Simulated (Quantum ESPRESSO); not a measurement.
# Ta(100) under a row of overlayers, part 5 of 8

Wanted: work-function changes of Ta(100) along a row of adsorbates.

Quantum ESPRESSO 7.5; plane-wave DFT, PBE, GBRV ultrasoft pseudopotentials.

So far. Step 7 (Self-consistent run, F overlayer): Inside the slab this potential holds the local part of the pseudopotentials, which can be repulsive at the nuclei; only its value in the vacuum has a meaning of its own. Step 8 (Projected density of states, F overlayer): The atomic orbitals miss 0.1 % of the occupied states; for empty states the projections can miss much more.

## Step 9: Relaxing the ions, Br overlayer

System of this step: Ta(100), 5 layers, one monolayer of Br on hollow sites. The cell holds 6 atoms: 5 Ta and 1 Br. Its edges and angles: a = 3.310 Å, b = 3.310 Å, c = 25.620 Å, α = 90.0°, β = 90.0°, γ = 90.0°. It derives from Ta. Vacuum lies along c.

The input, Br.relax.in:

```
&control
  prefix = 'Br.relax'
  outdir = './out'
  pseudo_dir = './pseudo'
  nstep = 40
  forc_conv_thr = 0.001
  calculation = 'relax'
/
&system
  ibrav = 0
  nat = 6
  ntyp = 2
  ecutwfc = 40
  ecutrho = 200
  occupations = 'smearing'
  smearing = 'mv'
  degauss = 0.02
/
&electrons
  conv_thr = 1e-07
  mixing_beta = 0.4
  electron_maxstep = 120
  mixing_mode = 'local-TF'
/
&ions
/
ATOMIC_SPECIES
  Ta  180.9479  ta_pbe_v1.uspp.F.UPF
  Br  79.9040  br_pbe_v1.4.uspp.F.UPF
CELL_PARAMETERS angstrom
  3.31000000000000 0.00000000000000 0.00000000000000
  0.00000000000000 3.31000000000000 0.00000000000000
  0.00000000000000 0.00000000000000 25.62000000000000
ATOMIC_POSITIONS crystal
  Ta  0.000000000000 0.000000000000 0.323965651835 0 0 0
  Ta  0.500000000000 0.500000000000 0.388563622170 0 0 0
  Ta  0.000000000000 0.000000000000 0.453161592506 0 0 0
  Ta  0.500000000000 0.500000000000 0.517759562842
  Ta  0.000000000000 0.000000000000 0.582357533177
  Br  0.500000000000 0.500000000000 0.649191794817
K_POINTS automatic
  8 8 1 0 0 0
```

Command:

```console
$ OMP_NUM_THREADS=1 mpirun -n 4 pw.x -nk 4 -in Br.relax.in > Br.relax.out
```

What it wrote:

```text
[banner, memory and clock lines left out]
Program PWSCF v.7.5 starts
[...]
Message from routine setup:
[...]
number of electrons       =        72.00
     number of Kohn-Sham states=           43
     kinetic-energy cutoff     =      40.0000  Ry
     charge density cutoff     =     200.0000  Ry
[...]
number of k points=    15  Marzari-Vanderbilt smearing, width (Ry)=  0.0200
[...]
Dense  grid:    90381 G-vectors     FFT dimensions: (  30,  30, 225)
[...]
negative rho (up, down):  4.732E-01 0.000E+00
     Starting wfcs are   69 randomized atomic wfcs
[...]
negative rho (up, down):  4.774E-01 0.000E+00
[...]
estimated scf accuracy    <       5.44939564 Ry
[...]
negative rho (up, down):  4.895E-01 0.000E+00
[...]
estimated scf accuracy    <       3.06668784 Ry
[...]
negative rho (up, down):  4.876E-01 0.000E+00
[...]
estimated scf accuracy    <       2.95724730 Ry
[...]
negative rho (up, down):  4.859E-01 0.000E+00
[...]
estimated scf accuracy    <       0.64479376 Ry
[...]
negative rho (up, down):  4.923E-01 0.000E+00
[...]
estimated scf accuracy    <       2.30945554 Ry
[...]
negative rho (up, down):  4.923E-01 0.000E+00
[...]
estimated scf accuracy    <       0.86913393 Ry
[...]
negative rho (up, down):  4.913E-01 0.000E+00
[...]
estimated scf accuracy    <       0.61020664 Ry
[...]
negative rho (up, down):  4.919E-01 0.000E+00
[...]
estimated scf accuracy    <       0.06500437 Ry
[...]
negative rho (up, down):  4.911E-01 0.000E+00
[...]
estimated scf accuracy    <       0.05481845 Ry
[...]
negative rho (up, down):  4.906E-01 0.000E+00
[...]
estimated scf accuracy    <       0.02517424 Ry
[...]
negative rho (up, down):  4.905E-01 0.000E+00
[...]
estimated scf accuracy    <       0.01100369 Ry
[...]
negative rho (up, down):  4.906E-01 0.000E+00
[...]
estimated scf accuracy    <       0.01833541 Ry
[...]
negative rho (up, down):  4.906E-01 0.000E+00
[...]
estimated scf accuracy    <       0.03726234 Ry
[...]
negative rho (up, down):  4.942E-01 0.000E+00
[...]
estimated scf accuracy    <       0.01581990 Ry
[...]
negative rho (up, down):  4.952E-01 0.000E+00
[...]
estimated scf accuracy    <       0.00141111 Ry
[...]
negative rho (up, down):  4.932E-01 0.000E+00
[...]
estimated scf accuracy    <       0.00027120 Ry
[...]
negative rho (up, down):  4.920E-01 0.000E+00
[...]
estimated scf accuracy    <       0.00037027 Ry
[...]
negative rho (up, down):  4.919E-01 0.000E+00
[...]
estimated scf accuracy    <       0.00003962 Ry
[...]
negative rho (up, down):  4.918E-01 0.000E+00
[...]
estimated scf accuracy    <       0.00002256 Ry
[...]
negative rho (up, down):  4.918E-01 0.000E+00
[...]
estimated scf accuracy    <       0.00000242 Ry
[...]
negative rho (up, down):  4.918E-01 0.000E+00
[...]
estimated scf accuracy    <       0.00000054 Ry
[...]
negative rho (up, down):  4.918E-01 0.000E+00
[...]
estimated scf accuracy    <       0.00000027 Ry
[...]
negative rho (up, down):  4.918E-01 0.000E+00
[...]
estimated scf accuracy    <       0.00000014 Ry
[...]
negative rho (up, down):  4.918E-01 0.000E+00
[...]
the Fermi energy is     4.6219 ev
!    total energy              =    -756.10830464 Ry
     estimated scf accuracy    <       0.00000004 Ry
     smearing contrib. (-TS)   =      -0.00361046 Ry
     internal energy E=F+TS    =    -756.10469417 Ry
[...]
one-electron contribution =   -5489.28174910 Ry
     hartree contribution      =    2745.26836582 Ry
     xc contribution           =    -237.10796098 Ry
     ewald contribution        =    2225.01665008 Ry
     convergence has been achieved in  24 iterations
     negative rho (up, down):  4.918E-01 0.000E+00
[...]
Total force =     0.031296     Total SCF correction =     0.000294
[...]
negative rho (up, down):  4.914E-01 0.000E+00
[...]
negative rho (up, down):  4.915E-01 0.000E+00
[...]
estimated scf accuracy    <       0.00190438 Ry
[...]
negative rho (up, down):  4.916E-01 0.000E+00
[...]
estimated scf accuracy    <       0.00037485 Ry
[...]
negative rho (up, down):  4.917E-01 0.000E+00
[...]
estimated scf accuracy    <       0.00003695 Ry
[...]
negative rho (up, down):  4.918E-01 0.000E+00
[...]
estimated scf accuracy    <       0.00002100 Ry
[...]
negative rho (up, down):  4.918E-01 0.000E+00
[...]
estimated scf accuracy    <       0.00000325 Ry
[...]
negative rho (up, down):  4.918E-01 0.000E+00
[...]
estimated scf accuracy    <       0.00000136 Ry
[...]
negative rho (up, down):  4.918E-01 0.000E+00
[...]
estimated scf accuracy    <       0.00000051 Ry
[...]
negative rho (up, down):  4.917E-01 0.000E+00
[...]
estimated scf accuracy    <       0.00000012 Ry
[...]
negative rho (up, down):  4.917E-01 0.000E+00
[...]
the Fermi energy is     4.6032 ev
!    total energy              =    -756.10920418 Ry
     estimated scf accuracy    <       0.00000005 Ry
     smearing contrib. (-TS)   =      -0.00349811 Ry
     internal energy E=F+TS    =    -756.10570607 Ry
[...]
one-electron contribution =   -5493.07886888 Ry
     hartree contribution      =    2747.14267747 Ry
     xc contribution           =    -237.11180555 Ry
     ewald contribution        =    2226.94229089 Ry
     convergence has been achieved in   9 iterations
     negative rho (up, down):  4.917E-01 0.000E+00
[...]
Total force =     0.026268     Total SCF correction =     0.000490
[...]
WARNING: bfgs curvature condition failed, Theta= 0.955
[...]
negative rho (up, down):  4.898E-01 0.000E+00
[...]
negative rho (up, down):  4.899E-01 0.000E+00
[...]
estimated scf accuracy    <       0.00240809 Ry
[...]
negative rho (up, down):  4.900E-01 0.000E+00
[...]
estimated scf accuracy    <       0.00047622 Ry
[...]
negative rho (up, down):  4.901E-01 0.000E+00
[...]
estimated scf accuracy    <       0.00005454 Ry
[...]
negative rho (up, down):  4.902E-01 0.000E+00
[...]
estimated scf accuracy    <       0.00002930 Ry
[...]
negative rho (up, down):  4.902E-01 0.000E+00
[...]
estimated scf accuracy    <       0.00000251 Ry
[...]
negative rho (up, down):  4.902E-01 0.000E+00
[...]
estimated scf accuracy    <       0.00000124 Ry
[...]
negative rho (up, down):  4.902E-01 0.000E+00
[...]
estimated scf accuracy    <       0.00000046 Ry
[...]
negative rho (up, down):  4.882E-01 0.000E+00
[...]
estimated scf accuracy    <       0.00200597 Ry
[...]
negative rho (up, down):  4.884E-01 0.000E+00
[...]
estimated scf accuracy    <       0.00029274 Ry
[...]
negative rho (up, down):  4.886E-01 0.000E+00
[...]
estimated scf accuracy    <       0.00014309 Ry
[...]
negative rho (up, down):  4.886E-01 0.000E+00
[...]
estimated scf accuracy    <       0.00001606 Ry
[...]
negative rho (up, down):  4.885E-01 0.000E+00
[...]
estimated scf accuracy    <       0.00000352 Ry
[...]
negative rho (up, down):  4.885E-01 0.000E+00
[...]
estimated scf accuracy    <       0.00000128 Ry
[...]
negative rho (up, down):  4.885E-01 0.000E+00
[...]
estimated scf accuracy    <       0.00000041 Ry
[...]
negative rho (up, down):  4.885E-01 0.000E+00
[...]
estimated scf accuracy    <       0.00000070 Ry
[...]
negative rho (up, down):  4.884E-01 0.000E+00
[...]
estimated scf accuracy    <       0.00000012 Ry
[...]
negative rho (up, down):  4.884E-01 0.000E+00
[...]
estimated scf accuracy    <       0.00000008 Ry
[...]
negative rho (up, down):  4.884E-01 0.000E+00
[...]
estimated scf accuracy    <       0.00000002 Ry
[...]
negative rho (up, down):  4.884E-01 0.000E+00
[...]
estimated scf accuracy    <       0.00000001 Ry
[...]
negative rho (up, down):  4.884E-01 0.000E+00
[...]
the Fermi energy is     4.4848 ev
!    total energy              =    -756.11114732 Ry
     estimated scf accuracy    <          4.0E-09 Ry
     smearing contrib. (-TS)   =      -0.00289160 Ry
     internal energy E=F+TS    =    -756.10825572 Ry
[...]
one-electron contribution =   -5513.89245279 Ry
     hartree contribution      =    2757.43227505 Ry
     xc contribution           =    -237.13250089 Ry
     ewald contribution        =    2237.48442290 Ry
     convergence has been achieved in  14 iterations
     negative rho (up, down):  4.884E-01 0.000E+00
[...]
Total force =     0.006519     Total SCF correction =     0.000119
[...]
negative rho (up, down):  4.883E-01 0.000E+00
[...]
negative rho (up, down):  4.883E-01 0.000E+00
[...]
estimated scf accuracy    <       0.00015652 Ry
[...]
negative rho (up, down):  4.883E-01 0.000E+00
[...]
estimated scf accuracy    <       0.00001732 Ry
[...]
negative rho (up, down):  4.883E-01 0.000E+00
[...]
estimated scf accuracy    <       0.00000042 Ry
[...]
negative rho (up, down):  4.883E-01 0.000E+00
[...]
estimated scf accuracy    <       0.00000021 Ry
[...]
negative rho (up, down):  4.883E-01 0.000E+00
[...]
estimated scf accuracy    <       0.00000009 Ry
[...]
negative rho (up, down):  4.883E-01 0.000E+00
[...]
estimated scf accuracy    <       0.00000002 Ry
[...]
negative rho (up, down):  4.883E-01 0.000E+00
[...]
estimated scf accuracy    <          8.8E-09 Ry
[...]
negative rho (up, down):  4.883E-01 0.000E+00
[...]
estimated scf accuracy    <          8.9E-09 Ry
[...]
negative rho (up, down):  4.883E-01 0.000E+00
[...]
estimated scf accuracy    <          3.5E-09 Ry
[...]
negative rho (up, down):  4.883E-01 0.000E+00
[...]
the Fermi energy is     4.4860 ev
!    total energy              =    -756.11118212 Ry
     estimated scf accuracy    <          2.6E-09 Ry
     smearing contrib. (-TS)   =      -0.00290395 Ry
     internal energy E=F+TS    =    -756.10827817 Ry
[...]
one-electron contribution =   -5514.31508313 Ry
     hartree contribution      =    2757.64585769 Ry
     xc contribution           =    -237.13209410 Ry
     ewald contribution        =    2237.69304138 Ry
     convergence has been achieved in  10 iterations
     negative rho (up, down):  4.883E-01 0.000E+00
[...]
Total force =     0.005096     Total SCF correction =     0.000247
[...]
negative rho (up, down):  4.886E-01 0.000E+00
[...]
negative rho (up, down):  4.886E-01 0.000E+00
[...]
estimated scf accuracy    <       0.00007352 Ry
[...]
negative rho (up, down):  4.886E-01 0.000E+00
[...]
estimated scf accuracy    <       0.00000864 Ry
[...]
negative rho (up, down):  4.886E-01 0.000E+00
[...]
estimated scf accuracy    <       0.00000143 Ry
[...]
negative rho (up, down):  4.886E-01 0.000E+00
[...]
estimated scf accuracy    <       0.00000045 Ry
[...]
negative rho (up, down):  4.886E-01 0.000E+00
[...]
estimated scf accuracy    <       0.00000008 Ry
[...]
negative rho (up, down):  4.886E-01 0.000E+00
[...]
estimated scf accuracy    <       0.00000005 Ry
[...]
negative rho (up, down):  4.886E-01 0.000E+00
[...]
estimated scf accuracy    <       0.00000002 Ry
[...]
negative rho (up, down):  4.886E-01 0.000E+00
[...]
estimated scf accuracy    <       0.00000001 Ry
[...]
negative rho (up, down):  4.886E-01 0.000E+00
[...]
estimated scf accuracy    <       0.00000002 Ry
[...]
negative rho (up, down):  4.886E-01 0.000E+00
[...]
estimated scf accuracy    <          4.9E-09 Ry
[...]
negative rho (up, down):  4.886E-01 0.000E+00
[...]
estimated scf accuracy    <          4.7E-09 Ry
[...]
negative rho (up, down):  4.886E-01 0.000E+00
[...]
estimated scf accuracy    <          4.2E-09 Ry
[...]
negative rho (up, down):  4.886E-01 0.000E+00
[...]
the Fermi energy is     4.4847 ev
!    total energy              =    -756.11121161 Ry
     estimated scf accuracy    <          5.8E-10 Ry
     smearing contrib. (-TS)   =      -0.00290226 Ry
     internal energy E=F+TS    =    -756.10830935 Ry
[...]
one-electron contribution =   -5515.43536279 Ry
     hartree contribution      =    2758.20314808 Ry
     xc contribution           =    -237.13228690 Ry
     ewald contribution        =    2238.25619226 Ry
     convergence has been achieved in  13 iterations
     negative rho (up, down):  4.886E-01 0.000E+00
[...]
Total force =     0.003823     Total SCF correction =     0.000068
[...]
negative rho (up, down):  4.891E-01 0.000E+00
[...]
negative rho (up, down):  4.891E-01 0.000E+00
[...]
estimated scf accuracy    <       0.00016268 Ry
[...]
negative rho (up, down):  4.891E-01 0.000E+00
[...]
estimated scf accuracy    <       0.00002139 Ry
[...]
negative rho (up, down):  4.891E-01 0.000E+00
[...]
estimated scf accuracy    <       0.00000385 Ry
[...]
negative rho (up, down):  4.892E-01 0.000E+00
[...]
estimated scf accuracy    <       0.00000098 Ry
[...]
negative rho (up, down):  4.892E-01 0.000E+00
[...]
estimated scf accuracy    <       0.00000038 Ry
[...]
negative rho (up, down):  4.892E-01 0.000E+00
[...]
estimated scf accuracy    <       0.00000022 Ry
[...]
negative rho (up, down):  4.892E-01 0.000E+00
[...]
estimated scf accuracy    <       0.00000005 Ry
[...]
negative rho (up, down):  4.892E-01 0.000E+00
[...]
estimated scf accuracy    <       0.00000004 Ry
[...]
negative rho (up, down):  4.892E-01 0.000E+00
[...]
estimated scf accuracy    <       0.00000001 Ry
[...]
negative rho (up, down):  4.892E-01 0.000E+00
[...]
estimated scf accuracy    <          7.2E-09 Ry
[...]
negative rho (up, down):  4.892E-01 0.000E+00
[...]
estimated scf accuracy    <          2.5E-09 Ry
[...]
negative rho (up, down):  4.892E-01 0.000E+00
[...]
the Fermi energy is     4.4820 ev
!    total energy              =    -756.11124135 Ry
     estimated scf accuracy    <          6.2E-10 Ry
     smearing contrib. (-TS)   =      -0.00289447 Ry
     internal energy E=F+TS    =    -756.10834688 Ry
[...]
one-electron contribution =   -5517.45423481 Ry
     hartree contribution      =    2759.20834300 Ry
     xc contribution           =    -237.13295741 Ry
     ewald contribution        =    2239.27050234 Ry
     convergence has been achieved in  12 iterations
     negative rho (up, down):  4.892E-01 0.000E+00
[...]
Total force =     0.002149     To
```

The job ended after 8.2 min (4 MPI ranks of Intel Xeon Platinum 8559C (Emerald Rapids), shared host; peak memory 1.1 GiB; 33 min of CPU time).

Relaxation path:

```csv
step,energy less that of the first step (eV),largest force (eV/Å)
1,0.0000,0.7200
2,-0.0122,0.6127
3,-0.0230,0.4842
4,-0.0339,0.2762
5,-0.0387,0.1666
6,-0.0392,0.1301
7,-0.0396,0.0959
8,-0.0400,0.0471
9,-0.0401,0.0332
10,-0.0402,0.0334
11,-0.0402,0.0327
12,-0.0403,0.0313
13,-0.0403,0.0289
14,-0.0404,0.0250
```

The atoms that moved most (Å):

```csv
atom,dx,dy,dz,length
Ta5,0.000,0.000,-0.096,0.096
Br6,0.000,0.000,0.026,0.026
Ta4,0.000,0.000,-0.007,0.007
```

Final coordinates:

```xyz
6
Lattice="3.3100 0.0000 0.0000 0.0000 3.3100 0.0000 0.0000 0.0000 25.6200" Properties=species:S:1:pos:R:3
Ta    0.0000    0.0000    8.3000
Ta    1.6550    1.6550    9.9550
Ta    0.0000    0.0000   11.6100
Ta    1.6550    1.6550   13.2580
Ta    0.0000    0.0000   14.8236
Br    1.6550    1.6550   16.6581
```

The relaxation lowers the energy by 7 meV an atom. On the free atoms the largest force ends at 0.025 eV/Å.

This step gave:

- free energy: -10287.4180 eV
- Fermi energy: 4.482 eV

(Part 5 of 8 ends here.)

[Logs are printed without paths, hosts, clocks, repeated set-up lines and the standing remarks that a program may print on its own settings, such as how far it seeks lower states.]

[Hosts, paths, dates, database ids (printed as entryN), source tags and the programs' standing remarks are cut or masked in the printed files.]

[Maps of the electrostatic potential energy from the unnamed code leave out the sawtooth potential of an applied field or a dipole correction, so their vacuum need not be flat; planar profiles and work functions include it.]
